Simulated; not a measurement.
# h-BN/fluorographene heterobilayer (74 atoms): taking the cell apart: runs compared

How much energy holds the two parts of h-BN/fluorographene heterobilayer (74 atoms) together, and how does it fall off with distance?

Computed with an electronic-structure code: Kohn-Sham DFT, LDA, PAW (set soft_2), plane waves.

## Step 1: The cell as built

The cell holds 74 atoms: 13 B, 13 N, 24 C and 24 F. Its edges and angles: a = 9.018 Å, b = 9.017 Å, c = 22.150 Å, α = 90.0°, β = 90.0°, γ = 120.0°. It derives from BN and CF. 13 cells of h-BN (a = 2.504 Å, strained -0.12 %) and 12 cells of fluorographene (a = 2.6 Å, +0.12 %) on one hexagonal cell, twist 16.10 deg; facing planes 2.91 Å apart; 16 Å of vacuum; displaced by a Gaussian of 0.01 Å. Regions: layer 1, 26 atoms (13 B and 13 N); layer 2, 48 atoms (24 C and 24 F). Vacuum lies along c.

## Step 2: The reference run

The reference is a single point at the end of the relaxation.

The parts (lower: layer 1 and upper: layer 2) keep their atoms where they stand in it, and shifted cells move the upper part rigidly.

Its input, with most atom lines left out:

```yaml
crystal:
  lattice:
    - [9.0175, 0.0, 0.0]
    - [-4.50875, 7.80938, 0.0]
    - [0.0, 0.0, 22.15]
  atoms:
    - { symbol: B, position: [0.25643, 0.89773, 0.36093] }
    - { symbol: "N", position: [0.20513, 0.71823, 0.36095] }
    - { symbol: B, position: [0.33332, 0.66694, 0.36093] }
    - { symbol: "N", position: [0.28204, 0.48746, 0.36093] }
    - { symbol: B, position: [0.56409, 0.97461, 0.36088] }
    - { symbol: "N", position: [0.51282, 0.79514, 0.36096] }
    - { symbol: B, position: [0.17948, 0.1285, 0.36102] }
    [... atom lines 8 to 74 left out ...]
kpoints:
  mp_grid: { grid: [3, 3, 1] }
hamiltonian:
  xc: lda
scf:
  occupations: { method: fermi_dirac, width: 0.05 }
output:
  forces: true
  populations: true
  dos:
    method: { smearing: { sigma: 0.08 } }
    de: 0.1
    projected:
      site_lists:
        B: [B]
        C: [C]
        F: [F]
        "N": ["N"]
        layer_1: [0, 1, 2, 3, 4, 5, 6, 7, 8, 9, 10, 11, 12, 13, 14, 15, 16, 17, 18, 19, 20, 21, 22, 23, 24, 25]
        layer_2: [26, 27, 28, 29, 30, 31, 32, 33, 34, 35, 36, 37, 38, 39, 40, 41, 42, 43, 44, 45, 46, 47, 48, 49, 50, 51, 52, 53, 54, 55, 56, 57, 58, 59, 60, 61, 62, 63, 64, 65, 66, 67, 68, 69, 70, 71, 72, 73]
  eigenvalues: true
  write_density: true
  write_potential: true
  volumetric_format: npy
  elf: true
```

* free energy per atom: -428.3664 eV/atom
* r.m.s. force component: 0.00469 eV/Å

Filled and empty levels are parted by 1.28 eV (on the run's k-points); a local or semilocal functional tends to put such gaps too low.

## Step 3: The runs

Each row is one run, on 4 threads of Arm Neoverse V1, shared host. The free energy is the program's total, comparable only between runs with the same functional, potentials and atoms, or as a whole against its parts.

| run | atoms | outcome | ionic steps, all passes | free energy (eV) | time | host memory (GiB) |
| --- | --- | --- | --- | --- | --- | --- |
| Single point at the start | 74 | converged | - | -31698.565 | 64 s | 6.6 |
| Relaxation | 74 | converged | 4 | -31699.110 | 3.5 min | 6.6 |
| Single point at the relaxed geometry | 74 | converged | - | -31699.110 | 2.7 min | 7.0 |
| The lower part alone | 26 | converged | - | -6841.762 | 29 s | 2.5 |
| The upper part alone | 48 | converged | - | -24856.938 | 96 s | 4.9 |
| Upper part moved by +0.3 Å | 74 | converged | - | -31699.037 | 84 s | 6.5 |
| Upper part moved by -0.3 Å | 74 | converged | - | -31698.848 | 85 s | 6.5 |
| Upper part moved by +0.8 Å | 74 | converged | - | -31698.851 | 81 s | 6.5 |
| Upper part moved by +1.6 Å | 74 | converged | - | -31698.728 | 78 s | 6.5 |

In some runs the program notes that the exchange-correlation potential is rough where the density is thin.

## Step 4: Interaction energy

Whole cell less its two parts, each frozen at the geometry of the whole and solved in the same cell with the same functional, so that energy zeros cancel. The upper part is 'layer 2' and the lower part 'layer 1'. The nearest atoms of the two parts stand 2.94 Å apart. The face is 70.42 Å².

| functional | interaction energy (eV) | of it, the added dispersion term (eV) | per area (meV/Å²) | per area (J/m²) | per atom of the upper part (meV) |
| --- | --- | --- | --- | --- | --- |
| LDA | -0.410 | - | -5.8 | -0.09 | -8.5 |

## Step 5: Energy against separation

The upper part is moved rigidly along the normal from its place in the reference.

| shift (Å) | energy change (eV) | per area (meV/Å²) | share of the binding lost (%) | gap (eV) |
| --- | --- | --- | --- | --- |
| -0.3 | 0.262 | 3.72 | - | 1.20 |
| +0.0 | 0.000 | 0.00 | - | 1.28 |
| +0.3 | 0.073 | 1.04 | 18 | 1.32 |
| +0.8 | 0.259 | 3.68 | 63 | 1.33 |
| +1.6 | 0.382 | 5.42 | 93 | 1.33 |

## Step 6: Levels of whole and parts

| cell | gap (eV) | vacuum level at the upper face, over the highest filled level, or over E_F where no gap is given (eV) | moment (μB) |
| --- | --- | --- | --- |
| whole | 1.28 | 6.07 | no spin |
| lower part | 4.57 | 6.11 | no spin |
| upper part | 3.10 | 7.87 | no spin |

## Step 7: Findings

The parts bind with 5.8 meV/Å² (0.410 eV for the cell) at the level LDA. LDA holds no long-range dispersion, so what binding it gives comes from the overlap of the layers' densities and dies out faster with distance than real dispersion. The curvature over ±0.3 Å is 0.85×10²⁰ N/m³, and the energy rises faster on the near side. At +1.6 Å, 93 % of the binding is lost. On the run's k-points the gap of the whole, 1.28 eV, lies 1.8 eV under the smaller of the parts', as staggered bands of the two parts or hybridisation would give.

**Limits.** The parts are frozen, so the energy of their deformation isn't counted. No correction is made for dipoles across the vacuum, and the parts also feel their periodic images through it. The reference functional has no dispersion term, which matters for the binding between molecules or layers, where LDA binds through overlap of densities alone.

The DFT runs together took 15 min of wall time.

[Logs are printed without paths, hosts, clocks, repeated set-up lines and the standing remarks that a program may print on its own settings, such as how far it seeks lower states.]

[Hosts, paths, dates, database ids (printed as entryN), source tags and the programs' standing remarks are cut or masked in the printed files.]
